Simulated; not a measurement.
# SrZrO3 (model cell, started as cubic perovskite with Zr in the octahedra): a soft mode frozen in, part 3 of 3

Which phase does SrZrO3 (model cell, started as cubic perovskite with Zr in the octahedra) fall into along its unstable mode, and how much energy does it gain?

DFT PBEsol, scalar-relativistic, plane waves, PAW; PAW set soft_1.

So far. Step 5 (Energy along the mode, all amplitudes (two of the runs …): The lowest of the steps tried is at 0.45 Å, 38.4 meV/atom below the parent; the bottom of the well need not coincide with a step. Step 7 (The new phase in its own primitive cell): The largest force component left is 0.0097 meV/Å and the pressure is -0.002 GPa, within the tolerances set. The cell now holds 13.70 Å³/atom. The relaxed cell has a = 5.736, c = 8.324 Å (conventional setting).

The structure was built from a prototype and need not be the compound's stable phase.

## (8) Modes of the new phase, k-mesh 6×6×6

A relaxed structure may still be a saddle point, so its zone-centre modes are computed. The response to a homogeneous field gives the Born charges and the dielectric tensor.

input.yaml

```yaml
crystal:
  lattice:
    - [-2.8682277772, 2.8682277772, 4.1618506119]
    - [2.8682277772, -2.8682277772, 4.1618506119]
    - [2.8682277772, 2.8682277772, -4.1618506119]
  atoms:
    - { symbol: Sr, position: [0.25, 0.75, 0.5] }
    - { symbol: Sr, position: [0.75, 0.25, 0.5] }
    - { symbol: Zr, position: [0.0, 0.0, 0.0] }
    - { symbol: Zr, position: [0.5, 0.5, 0.0] }
    - { symbol: O, position: [0.31064376, 0.81064376, 0.1212875201] }
    - { symbol: O, position: [0.68935624, 0.18935624, 0.87871248] }
    - { symbol: O, position: [0.75, 0.75, 0.0] }
    - { symbol: O, position: [0.25, 0.25, 0.0] }
    - { symbol: O, position: [0.81064376, 0.68935624, 0.5] }
    - { symbol: O, position: [0.18935624, 0.31064376, 0.5] }
kpoints:
  mp_grid: { grid: [6, 6, 6] }
hamiltonian:
  xc: pbesol
  pseudopotentials: { kind: paw, paw: { folder: soft_1 }, xc_functional: pbe }
scf:
  occupations: { method: fixed }
output:
  eigenvalues: true
phonons:
  method: dfpt
  dielectric: true
  rigid_motions: translations
```

Run with:

```
dft run input.yaml --threads 4 --pin off --max-ram 16384MiB --backend cpu --events-out ev --progress --plain --runs-dir out
```

Numbers of over 12 decimals in the logs are rounded to 6 here.

What it wrote:

```text
[...]
Crystal: 10 atoms, lattice volume = 136.954 Å³
Basis set: ecut = 420 eV, 2693 PW (Γ), exchange–correlation on 80×80×80 points (8 copies of the dense FFT grid, shifted against one another)
Bands: 50, of which v1, the nominal top of the filled ones, is band 40 counted from 1 (39 counted from 0)
Symmetry: 16 space group operations
k-points: 112 of 216 (irreducible under 1 space group operation, time reversal used)
[...]
SCF iter   1: F=—  HF=-18625.710799 eV  |F-HF|=—  |Δ(HF+E_count)|=         —  Δρ=5.75e-2  dr2=3.27e0  ethr=3.10e-3  ⟨swp⟩=5.7  Hψ=23867  notcnv=0  defer=778
[...]
SCF iter  12: F=-18625.182273 eV  HF=-18625.182273 eV  |F-HF|=2.55e-11  |Δ(HF+E_count)|=  7.28e-12  Δρ=1.87e-7  dr2=3.84e-11  ethr=1.00e-12  ⟨swp⟩=7.0  Hψ=29067  notcnv=0
SCF 1 converged in 12 iterations: F = -18625.182273 eV  dr2 = 3.84e-11
[...]
NSCF: frozen V_eff on 4 k-points
DFPT response loops at Γ: preconditioner auto → none (the input reference at scf.mixing.eps_inf says where Resta's filter doesn't serve); β = 0.50; Broyden in place of MSR1
SCF converged after 12 iterations
Free energy (F): -18625.182273 eV
[...]
Internal energy: -18625.182273 eV  (E = F + TS)
E sigma→0 (E₀):  -18625.182273 eV
Fermi energy:    9.012128 eV
[...]
--- Band table (eV; the first three rows and the last of 112) ---
  k-point 0: bands = [... 36 lower, 8.9170, 8.9170, 8.9768, 8.9768, 12.7256, 12.7256, 13.0948, 14.0619, ... 6 higher]
  k-point 1: bands = [... 36 lower, 8.7750, 8.8141, 8.8583, 8.9797, 12.7792, 13.2099, 13.5761, 14.5780, ... 6 higher]
  k-point 2: bands = [... 36 lower, 8.5379, 8.7453, 8.7906, 9.0095, 12.9009, 14.1482, 14.3785, 14.8421, ... 6 higher]
  k-point 111: bands = [... 36 lower, 8.3926, 8.8698, 8.9571, 8.9571, 13.3576, 14.4200, 14.4200, 15.0033, ... 6 higher]
--- Phonons (Γ-DFPT): 8 representative perturbations + reference, on 112 of 216 k-points (Σ response iterations 32) ---
  k mesh reduced under 1 symmetry operation, with k and −k counted as one. Each operation leaves every solved perturbation unchanged. A smaller set is not considered because the run solves the response to a homogeneous field
  ASR residual: 1.811e-4 → 0.000e0 eV/Å²; symmetrization residual: 6.355e-6 eV/Å²
  ASR residual per site (eV/Å²): 1.22e-4 1.22e-4 3.61e-5 3.61e-5 1.02e-4 1.02e-4 1.81e-4 1.81e-4 1.02e-4 1.02e-4
  Γ frequencies (cm⁻¹): -87.27 -87.27 0.00 0.00 0.00 88.52 88.52 129.55 129.55 135.92 155.26 190.17 190.17 213.73 213.73 219.58 244.09 269.42 311.79 319.00 319.00 369.15 369.15 400.63 498.43 498.43 534.35 553.38 561.39 797.07
  ε∞ (high-frequency dielectric tensor):
        4.624446     0.000000     0.000000
        0.000000     4.624446     0.000000
        0.000000     0.000000     4.769867
  softest optical mode at Γ: -87.27 cm⁻¹; the repairs (sum rule, projections) moved no ω² at Γ by more than (2.51 cm⁻¹)²
  Born effective charges Z* (e; rows j = field, columns β = displacement):
    site 0:
         2.39872   -0.00000   -0.00000
        -0.00000    2.39872    0.00000
        -0.00000    0.00000    2.74048
    site 1:
         2.39872   -0.00000   -0.00000
        -0.00000    2.39872   -0.00000
        -0.00000    0.00000    2.74048
    site 2:
         5.89906   -0.47694   -0.00000
         0.47694    5.89906   -0.00000
        -0.00000    0.00000    5.99455
    site 3:
         5.89906    0.47694   -0.00000
        -0.47694    5.89906   -0.00000
        -0.00000   -0.00000    5.99455
    site 4:
        -3.24376    1.38238   -0.00000
         1.38238   -3.24376    0.00000
         0.00000    0.00000   -1.97232
    site 5:
        -3.24376    1.38238    0.00000
         1.38238   -3.24376    0.00000
        -0.00000   -0.00000   -1.97232
    site 6:
        -1.81027   -0.00000   -0.00000
        -0.00000   -1.81027   -0.00000
        -0.00000   -0.00000   -4.79039
    site 7:
        -1.81027   -0.00000   -0.00000
        -0.00000   -1.81027    0.00000
        -0.00000   -0.00000   -4.79039
    site 8:
        -3.24376   -1.38238    0.00000
        -1.38238   -3.24376   -0.00000
         0.00000    0.00000   -1.97232
    site 9:
        -3.24376   -1.38238    0.00000
        -1.38238   -3.24376   -0.00000
        -0.00000    0.00000   -1.97232
  Z* charge neutrality: 6.719e-5 e pre-enforcement
  k-mesh period / interband length: 34.4 Å / 1.55 Å = 22.21 at k = (0.0000, 0.0000, 0.0000), direct gap 3.749 eV — 14 or more, which is no proof of convergence
  optical modes at Γ without the LO–TO term, one row a degenerate level:
      ω (cm⁻¹)  modes    IR ((D/Å)²/amu)
        -87.27      2             0.0000
         88.52      2            42.7329
        129.55      2             0.0000
        135.92      1             0.0000
        155.26      1            11.2620
        190.17      2            34.4345
        213.73      2            30.8146
[...]
optical modes at Γ + LO–TO along q̂ = [1.0000, 0.0000, 0.0000]:
      ω (cm⁻¹)  modes    IR ((D/Å)²/amu)
[...]
optical modes at Γ + LO–TO along q̂ = [0.0000, 1.0000, 0.0000]:
      ω (cm⁻¹)  modes    IR ((D/Å)²/amu)
[...]
optical modes at Γ + LO–TO along q̂ = [0.0000, 0.0000, 1.0000]:
      ω (cm⁻¹)  modes    IR ((D/Å)²/amu)
[...]
244.09      1             0.0000
        269.42      1             0.0000
        311.79      1             0.0000
        319.00      2            19.8929
        369.15      2             0.0000
        391.02      1            11.3218
        400.63      1             0.0000
        498.43      2            75.9488
        553.38      1             0.0000
        561.39      1             0.0000
        734.14      1            99.3410
        797.07      1             0.0000
```

The job ended after 5.9 min (4 threads of Arm Neoverse V1, shared host; peak memory 3.1 GiB; 23 min of CPU time).

Numbers from this step:

```
sum-rule residual before enforcement                    : 1.81e-4 eV/Å²
miss of the charge sum rule                             : 6.72e-5 e
point group                                             : 4/mmm
highest optical mode at the zone centre (no LO-TO term) : 797.1 cm⁻¹
lowest optical zone-centre mode                         : -87.27 cm⁻¹
mean high-frequency dielectric constant                 : 4.673
largest Born charge (third of the trace)                : 5.931 e
top of the zone-centre spectrum with the field          : 797.1 cm⁻¹
```

Without the LO-TO term. Patterns of degenerate modes are one choice out of their space. Modes at Γ, with each element's share of the kinetic energy (negative means imaginary):

```csv
mode,frequency (cm⁻¹),symmetry,Sr %,Zr %,O %
1,-87.3,Eg,15,0,85
2,-87.3,Eg,15,0,85
3,0.0,acoustic,39,40,21
4,0.0,acoustic,39,40,21
5,0.0,acoustic,39,40,21
6,88.5,Eu,45,5,50
7,88.5,Eu,45,5,50
8,129.6,Eg,84,0,16
9,129.6,Eg,84,0,16
10,135.9,B2g,99,0,1
11,155.3,A2u,60,18,22
12,190.2,Eu,16,45,39
13,190.2,Eu,16,45,39
14,213.7,Eu,0,25,75
15,213.7,Eu,0,25,75
16,219.6,A2u,1,39,60
17,244.1,B1u,0,0,100
18,269.4,A1g,0,0,100
19,311.8,A1u,0,100,0
20,319.0,Eu,0,83,17
21,319.0,Eu,0,83,17
22,369.1,Eg,2,0,98
23,369.1,Eg,2,0,98
24,400.6,B2g,1,0,99
25,498.4,Eu,0,2,98
26,498.4,Eu,0,2,98
27,534.4,A2u,0,2,98
28,553.4,B1g,0,0,100
29,561.4,A2g,0,0,100
30,797.1,A2g,0,0,100
```

Displacements in mode 2 (-87.3 cm⁻¹), the largest set to 1:
```
Sr1  0.00 -0.23  0.00
Sr2  0.00  0.23  0.00
Zr3  0.00  0.00  0.00
Zr4  0.00  0.00  0.00
O5   0.00  0.00  0.56
O6   0.00  0.00 -0.56
O7   0.00  1.00  0.00
O8   0.00 -1.00  0.00
O9   0.00  0.00 -0.56
O10  0.00  0.00  0.56
```

Displacements in mode 30 (797.1 cm⁻¹), the largest set to 1:
```
Sr1  0.00  0.00  0.00
Sr2  0.00  0.00  0.00
Zr3  0.00  0.00  0.00
Zr4  0.00  0.00  0.00
O5  -0.60  0.60  0.00
O6   0.60 -0.60  0.00
O7   0.00  0.00 -1.00
O8   0.00  0.00  1.00
O9  -0.60 -0.60  0.00
O10  0.60  0.60  0.00
```

Optical modes at the zone centre, without and with the macroscopic field of the longitudinal modes; each column is sorted by frequency, so a row need not hold one and the same mode. Modes with and without the field, by row:

| rank among optical modes | no field (cm⁻¹) | q along (1, 0, 0) (cm⁻¹) | q along (0, 0, 1) (cm⁻¹) |
| --- | --- | --- | --- |
| 1 | -87.3 | -87.3 | -87.3 |
| 2 | -87.3 | -87.3 | -87.3 |
| 3 | 88.5 | 88.5 | 88.5 |
| 4 | 88.5 | 129.6 | 88.5 |
| 5 | 129.6 | 129.6 | 129.6 |
| 6 | 129.6 | 134.4 | 129.6 |
| 7 | 135.9 | 135.9 | 135.9 |
| 8 | 155.3 | 155.3 | 166.1 |
| 9 | 190.2 | 190.2 | 190.2 |
| 10 | 190.2 | 202.9 | 190.2 |
| 11 | 213.7 | 213.7 | 213.7 |
| 12 | 213.7 | 219.6 | 213.7 |
| 13 | 219.6 | 244.1 | 244.1 |
| 14 | 244.1 | 269.4 | 269.4 |
| 15 | 269.4 | 288.4 | 311.8 |
| 16 | 311.8 | 311.8 | 319 |
| 17 | 319 | 319 | 319 |
| 18 | 319 | 369.1 | 369.1 |
| 19 | 369.1 | 369.1 | 369.1 |
| 20 | 369.1 | 384.4 | 391 |
| 21 | 400.6 | 400.6 | 400.6 |
| 22 | 498.4 | 498.4 | 498.4 |
| 23 | 498.4 | 534.4 | 498.4 |
| 24 | 534.4 | 553.4 | 553.4 |
| 25 | 553.4 | 561.4 | 561.4 |
| 26 | 561.4 | 702.1 | 734.1 |
| 27 | 797.1 | 797.1 | 797.1 |

Born charge (rows field, columns displacement) (e), principal values of the symmetric part by kind of site:

```csv
atom,atoms with these values,low,middle,high,mean
Sr1,2,2.40,2.40,2.74,2.51
Zr3,2,5.90,5.90,5.99,5.93
O5,4,-4.63,-1.97,-1.86,-2.82
O7,2,-4.79,-1.81,-1.81,-2.80
```

In full for Zr3:

```
 5.90 -0.48  0.00
 0.48  5.90  0.00
 0.00  0.00  5.99
```

High-frequency dielectric tensor:

```
4.62 0.00 0.00
0.00 4.62 0.00
0.00 0.00 4.77
```

Transverse modes; imaginary modes are left out. Lines of the infrared spectrum (strongest = 100):

```csv
position (cm⁻¹),label,relative intensity
88,Eu,56
130,Eg,0.0
136,B2g,0.0
155,A2u,15
190,Eu,45
214,Eu,41
220,A2u,75
244,B1u,0.0
269,A1g,0.0
312,A1u,0.0
319,Eu,26
369,Eg,0.0
401,B2g,0.0
498,Eu,100
534,A2u,56
553,B1g,0.0
561,A2g,0.0
797,A2g,0.0
```

Before it was imposed, the acoustic sum rule was missed by 1.8e-4 eV/Å² and the charge sum rule by 6.7e-5 e. Small misses are needed for a sound result but don't prove that mesh and cutoff are converged. The lowest optical mode is imaginary, 87.3i cm⁻¹, so the energy falls along it.

## (9) Summary of results

| Property | Result |
| --- | --- |
| unstable mode of the parent | q = (-0.5, -0.5, -0.5), 183i cm⁻¹ |
| depth at the lowest point sampled | 38.4 meV/atom |
| largest atomic shift at that point | 0.45 Å |
| space group reached (within 0.01 Å) | I4/mcm |
| energy gained over the parent (first relaxation, on the mesh of the frozen mode) | 46.3 meV/atom |
| volume per atom, phase reached | 13.7 Å³ |
| gap on the k-mesh, phase reached | 3.71 eV |
| lowest optical zone-centre mode, phase reached | -87.3 cm⁻¹ |
| highest optical mode at the zone centre (no LO-TO term), phase reached | 797 cm⁻¹ |

**Reading.** Along this mode the structure falls into I4/mcm, 46.3 meV/atom below the parent. At the parent's cell the well is 38.40 meV/atom deep on the steps tried, with its lowest point at a shift of 0.45 Å. Relaxing atoms and cell changes the gain by +7.91 meV/atom against the lowest step (energies at zero smearing). The new phase still has an imaginary mode at the zone centre of its cell, so it is a saddle point on the way to a lower structure. Of the 4 patterns followed to their end from this parent, this one ends 5.87 meV/atom above the lowest, Imma. Each path keeps the symmetry of its pattern, so a lower phase may lie along a pattern not tried. The PAW files were made for PBE and serve the other functionals too. The starting cell was built on a prototype and not taken from a measurement, so the phase need not exist.

[Logs are printed without paths, hosts, clocks, repeated set-up lines and the standing remarks that a program may print on its own settings, such as how far it seeks lower states.]

[Hosts, paths, dates, database ids (printed as entryN), source tags and the programs' standing remarks are cut or masked in the printed files.]
